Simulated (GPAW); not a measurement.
**Core-hole calculation of the N K edge in Ta2N (P-3m1)**

Aim: the dependence of the N K near-edge features of Ta2N (P-3m1) on volume.

Program: GPAW 26.7.0. Level of theory: X-ray absorption from dipole matrix elements to empty bands, plane-wave PAW LDA, without spin-orbit coupling. Results are calculated unless marked as measured.

### Step 1. The starting structure

The structure is trigonal, space group P-3m1 (No. 164). Conventional cell: a = 3.113 Å, b = 3.113 Å, c = 4.870 Å, α = 90.00°, β = 90.00°, γ = 120.00°. Ta has 3 N at 2.18 Å nearest. Nearest to N lie 6 Ta at 2.18 Å. Farther neighbours and most contacts between anions are not listed.

Structure file:

```cif
data_structure
_symmetry_space_group_name_H-M 'P 1'
_symmetry_Int_Tables_number 1
_cell_length_a 3.1129
_cell_length_b 3.1129
_cell_length_c 4.8698
_cell_angle_alpha 90.000
_cell_angle_beta 90.000
_cell_angle_gamma 120.000
_cell_volume 40.87
loop_
_atom_site_label
_atom_site_type_symbol
_atom_site_fract_x
_atom_site_fract_y
_atom_site_fract_z
_atom_site_occupancy
Ta1 Ta 0.33333 0.66667 0.25471 1
Ta2 Ta 0.66667 0.33333 0.74529 1
N3 N 0.00000 0.00000 0.00000 1
```

### Step 2. Ground state of the crystal

The ground state comes first: it tells whether the system has a gap, which decides how the excited electron is treated.

Input file scf.py:

```python
import numpy as np
from ase import Atoms
from ase.parallel import parprint, paropen
from gpaw import GPAW, PW, FermiDirac, Mixer, MixerDif, setup_paths
from gpaw.test import gen
setup_paths.insert(0, '.')
gen('N', name='nch1s', xcname='LDA', corehole=(1, 0, 0), write_xml=True)
from gpaw.mpi import world
world.barrier()

atoms = Atoms('Ta2N',
    cell=[[3.11286151, 0, 0],
     [-1.55643075, 2.69581714, 0],
     [0, 0, 4.869841]],
    scaled_positions=[[0.33333333, 0.66666667, 0.254711],
     [0.66666667, 0.33333333, 0.745289],
     [0, 0, 0]],
    pbc=True)
atoms.calc = calc = GPAW(legacy_gpaw=True, mode=PW(500), xc='LDA', setups={2: 'nch1s'},
    kpts={'size': (9, 9, 5), 'gamma': True}, occupations=FermiDirac(0.05),
    charge=0, mixer=Mixer(0.1, 5, 50), maxiter=150,
    convergence={'density': 0.0001}, txt='scf.txt')
energy = atoms.get_potential_energy() + calc.get_reference_energy()
ef = calc.get_fermi_level()
out = dict(energy=energy, fermi=ef, forces=atoms.get_forces().tolist())
parprint(f'all-electron energy {energy:.4f} eV, Fermi level {ef:.4f} eV')
ev = np.array([[calc.get_eigenvalues(k, s) for k in range(len(calc.get_ibz_k_points()))] for s in range(calc.get_number_of_spins())])
out['homo'], out['lumo'], out['counts'] = ev[ev < ef].max(), ev[ev > ef].min(), sorted(set((ev < ef).sum((0, 2)).tolist()))
out['filled'] = (ev[:, 0] < ef).sum(1).tolist()
import json
with paropen('out.json', 'w') as f:
    json.dump(out, f)
```

The run is started by

```bash
$ OMP_NUM_THREADS=1 mpirun -n 2 gpaw python scf.py
```

Numbers of over 12 decimals in the logs are rounded to 6 here.

The log of the run:

```text
Input parameters:
  convergence: {density: 0.0001}
  kpts: {gamma: True,
         size: (9, 9, 5)}
  maxiter: 150
  mixer: {backend: pulay,
          beta: 0.1,
          method: separate,
          nmaxold: 5,
          weight: 50}
  mode: {ecut: 500.0,
         name: pw}
  occupations: {fixmagmom: False,
                name: fermi-dirac,
                width: 0.05}
  setups: {2: nch1s}

Initialize ...

[... PAW data sets ...]

Reference energy: -849315.513607  # eV

Spin-paired calculation

[... convergence settings ...]
Symmetries present (total): 2
  [... symmetry matrices ...]

405 k-points: 9 x 9 x 5 Monkhorst-Pack grid
203 k-points in the irreducible part of the Brillouin zone
       k-points in crystal coordinates                weights
   0:     0.00000000    0.00000000    0.00000000          1/405
   1:     0.00000000    0.00000000    0.20000000          2/405
   2:     0.00000000    0.00000000    0.40000000          2/405
   3:     0.00000000    0.11111111   -0.40000000          2/405
   4:     0.00000000    0.11111111   -0.20000000          2/405
   5:     0.00000000    0.11111111    0.00000000          2/405
   6:     0.00000000    0.11111111    0.20000000          2/405
   7:     0.00000000    0.11111111    0.40000000          2/405
   8:     0.00000000    0.22222222   -0.40000000          2/405
   9:     0.00000000    0.22222222   -0.20000000          2/405
          ...
 202:     0.44444444    0.44444444    0.40000000          2/405

Wave functions: Plane wave expansion
  Cutoff energy: 500.000 eV
  Number of coefficients (min, max): 1023, 1085
  Pulay-stress correction: 0.000000 eV/Ang^3 (de/decut=0.000000)
  Using FFTW library
  Wavefunction extrapolation:
    Improved wavefunction reuse through dual PAW basis

Occupation numbers: Fermi-Dirac:
  width: 0.0500  # eV

Eigensolver
   Davidson(niter=2)

Densities:
  Coarse grid: 18*18*27 grid
  Fine grid: 36*36*54 grid
  Total Charge: 0.000000

Density mixing:
  Method: separate
  Backend: pulay
  Linear mixing parameter: 0.1
  old densities: 5
  Width of damping distribution: 1.1
  Damping of long wavelength oscillations: 50

[... Hamiltonian set-up ...]
Number of atoms: 3
Number of atomic orbitals: 30
Number of bands in calculation: 23
Number of valence electrons: 31
Bands to converge: occupied

... initialized

Initializing position-dependent things.

Density initialized from atomic densities
Creating initial wave functions:
  23 bands from LCAO basis set

            Ta

         Ta

       N

Atomic positions and initial magnetic moments

Positions:
   0 Ta    -0.000000    1.797211    1.240402    ( 0.0000,  0.0000,  0.0000)
   1 Ta     1.556431    0.898606    3.629439    ( 0.0000,  0.0000,  0.0000)
   2 N      0.000000    0.000000    0.000000    ( 0.0000,  0.0000,  0.0000)

Unit cell:
           periodic     x           y           z      points  spacing
  1. axis:    yes    3.112862    0.000000    0.000000    18     0.1498
  2. axis:    yes   -1.556431    2.695817    0.000000    18     0.1498
  3. axis:    yes    0.000000    0.000000    4.869841    27     0.1804

  Lengths:   3.112862   3.112862   4.869841
  Angles:   90.000000  90.000000 120.000000

Effective grid spacing dv^(1/3) = 0.1672

iter:   1   -34.682639
iter:   2   -33.969980   -1.03  -1.13
iter:   3   -33.373938   -1.13  -1.23
iter:   4   -33.328049   -2.02  -1.50
iter:   5   -33.293895   -1.61  -1.59
iter:   6   -33.310069   -2.04  -2.04
iter:   7   -33.290726   -2.81  -2.33
iter:   8   -33.304169   -2.75  -2.66
iter:   9   -33.288335   -2.61  -2.38
iter:  10   -33.288001   -3.98  -3.12
iter:  11   -33.287960c  -5.17  -3.56
iter:  12   -33.287959c  -5.34  -3.72
iter:  13   -33.287959c  -5.66  -3.76
iter:  14   -33.287961c  -6.13  -4.16c
iter:  15   -33.287957c  -6.99  -4.13c
iter:  16   -33.287957c  -7.63c -4.35c

Converged after 16 iterations.

Dipole moment: (0.000000, -0.000000, -0.000000) |e|*Ang

Energy contributions relative to reference atoms: (reference = -849315.513607)

Kinetic:        +13.173798
Potential:      -16.109283
External:        +0.000000
XC:             -29.754278
Entropy (-ST):   -0.013977
Local:           -0.591206
SIC:             +0.000000
--------------------------
Free energy:    -33.294945
Extrapolated:   -33.287957

Showing only first 2 kpts
 Kpt  Band  Eigenvalues  Occupancy
  0    13     12.34186    2.00000
  0    14     12.74972    1.99075
  0    15     12.74972    1.99075
  0    16     13.25334    0.01802

  1    13     11.73168    2.00000
  1    14     12.36381    2.00000
  1    15     12.36381    2.00000
  1    16     13.65088    0.00001

Fermi level: 13.01832

No gap
No difference between direct/indirect transitions

Forces in eV/Ang:
  0 Ta    0.00001   -0.00001   -0.44945
  1 Ta   -0.00001    0.00001    0.44945
  2 N     0.00000    0.00000    0.00000
Scalar-relativistic atomic LDA calculation for N (Nitrogen, Z=7)
Core hole in 1s state (1s occupation: 2.0)
300 radial gridpoints.
|------------------------------------------------|
|------------------------------------------------|
[... the atom generator's iteration count ...]

Energy contributions:
-------------------------
Kinetic:      +53.816217
XC:            -6.142385
Potential:   -101.727472
-------------------------
Total:        -54.053639

state      eigenvalue         ekin         rmax
-----------------------------------------------
1s^2.0 :   -14.019608    21.782698        0.149
2s^2.0 :    -0.676924     2.368146        1.016
2p^3.0 :    -0.265967     1.838177        0.965
-----------------------------------------------
(units: Bohr and Hartree)

Generating PAW setup
Kinetic energy of the core from tauc = 43.592016
Cutoffs:
rc(s)=1.140
rc(p)=1.000
rc(d)=1.090
rc(vbar)=1.120
rc(comp)=1.090
rc(nct)=1.140

Kinetic energy of the core states: 43.565395
Charge: 0.0
Core electrons: 2.0
Valence electrons: 5.0
Pseudo-core charge: 0.013034
Shape function alpha=8.417
Pseudo-electron charge 5.012684
state    eigenvalue         norm
--------------------------------
2s(2) :    -0.676924     1.071713
*s    :     0.323076
2p(3) :    -0.265967     0.952074
*p    :     0.734033
*d    :     0.000000
--------------------------------

Diagonalizing with gridspacing h=0.050

state   all-electron     PAW
-------------------------------
2s:      -0.676924    -0.677975
2p:      -0.265967    -0.268121
*d:                    0.048644
*f:                    0.076426
-------------------------------
all-electron energy -849348.8016 eV, Fermi level 13.0183 eV
```

Elapsed: 74 s, on 2 MPI ranks of Arm Neoverse V1, shared host; peak memory 0.24 GiB.

The mesh shows no gap, so the system is treated as a metal and the core electron is put at the Fermi level (neutral cell).

### Step 3. Reference energy of the supercell

The photon energy needs a difference of total energies, so the cell and mesh of the coming hole run are first run without a hole.

scf.py: that of step 2 with these lines changed.

```diff
@@ -10,12 +10,21 @@
 
-atoms = Atoms('Ta2N',
-    cell=[[3.11286151, 0, 0],
-     [-1.55643075, 2.69581714, 0],
-     [0, 0, 4.869841]],
-    scaled_positions=[[0.33333333, 0.66666667, 0.254711],
-     [0.66666667, 0.33333333, 0.745289],
-     [0, 0, 0]],
+atoms = Atoms('Ta8N4',
+    cell=[[-3.11286151, 0, -4.869841],
+     [3.11286151, 0, -4.869841],
+     [3.11286151, -5.39163429, 0]],
+    scaled_positions=[[0.70597783, 0.03931117, 0.66666667],
+     [0.70597783, 0.03931117, 0.16666667],
+     [0.20597783, 0.53931117, 0.66666667],
+     [0.20597783, 0.53931117, 0.16666667],
+     [0.29402217, 0.96068883, 0.83333333],
+     [0.29402217, 0.96068883, 0.33333333],
+     [0.79402217, 0.46068883, 0.83333333],
+     [0.79402217, 0.46068883, 0.33333333],
+     [0, 0, 0],
+     [0, 0, 0.5],
+     [0.5, 0.5, 0],
+     [0.5, 0.5, 0.5]],
     pbc=True)
-atoms.calc = calc = GPAW(legacy_gpaw=True, mode=PW(500), xc='LDA', setups={2: 'nch1s'},
-    kpts={'size': (9, 9, 5), 'gamma': True}, occupations=FermiDirac(0.05),
+atoms.calc = calc = GPAW(legacy_gpaw=True, mode=PW(500), xc='LDA', setups={8: 'nch1s'},
+    kpts={'size': (4, 4, 4), 'gamma': True}, occupations=FermiDirac(0.1),
     charge=0, mixer=Mixer(0.1, 5, 50), maxiter=150,
```

The log of the run:

```text
Input parameters:
  convergence: {density: 0.0001}
  kpts: {gamma: True,
         size: (4, 4, 4)}
  maxiter: 150
  mixer: {backend: pulay,
          beta: 0.1,
          method: separate,
          nmaxold: 5,
          weight: 50}
  mode: {ecut: 500.0,
         name: pw}
  occupations: {fixmagmom: False,
                name: fermi-dirac,
                width: 0.1}
  setups: {8: nch1s}

Initialize ...

[...]
<dir> UserWarning: Initial realspace grid (30,30,35) inconsistent with symmetries.
  warnings.warn(
<dir> UserWarning: Using symmetrized grid: (35,35,35).

  warnings.warn('Using symmetrized grid: ({},{},{}).\n'.format(*N_c))
<dir> UserWarning: Initial realspace grid (30,30,35) inconsistent with symmetries.
  warnings.warn(
<dir> UserWarning: Using symmetrized grid: (35,35,35).

  warnings.warn('Using symmetrized grid: ({},{},{}).\n'.format(*N_c))
all-electron energy -3397395.1877 eV, Fermi level 13.0140 eV
[key lines of the parts left out:]
Converged after 26 iterations.
Dipole moment: (-0.000000, 0.000000, 0.000000) |e|*Ang
Free energy:   -133.226618
Fermi level: 13.01403
```

Elapsed: 4.5 min, on 2 MPI ranks; peak memory 0.41 GiB; 9.1 min of CPU time.

Reference energy: -3397395.188 eV with the cores included.

(Continued in part 2 of 3.)

[Banner, clock and machine lines of the logs are left out without a mark of their own.]

[Logs are printed without paths, hosts, clocks, repeated set-up lines and the standing remarks that a program may print on its own settings, such as how far it seeks lower states.]

[Hosts, paths, dates, database ids (printed as entryN), source tags and the programs' standing remarks are cut or masked in the printed files.]

[Lists of maxima count a maximum above −3 eV only where it reaches 4 % of the highest in the window and stands out from its surroundings by 2 % of it (1.5 % where it reaches 55 %); shoulders and weaker maxima are passed over, and of the rest the first, up to two pre-edge ones and the few strongest are named.]
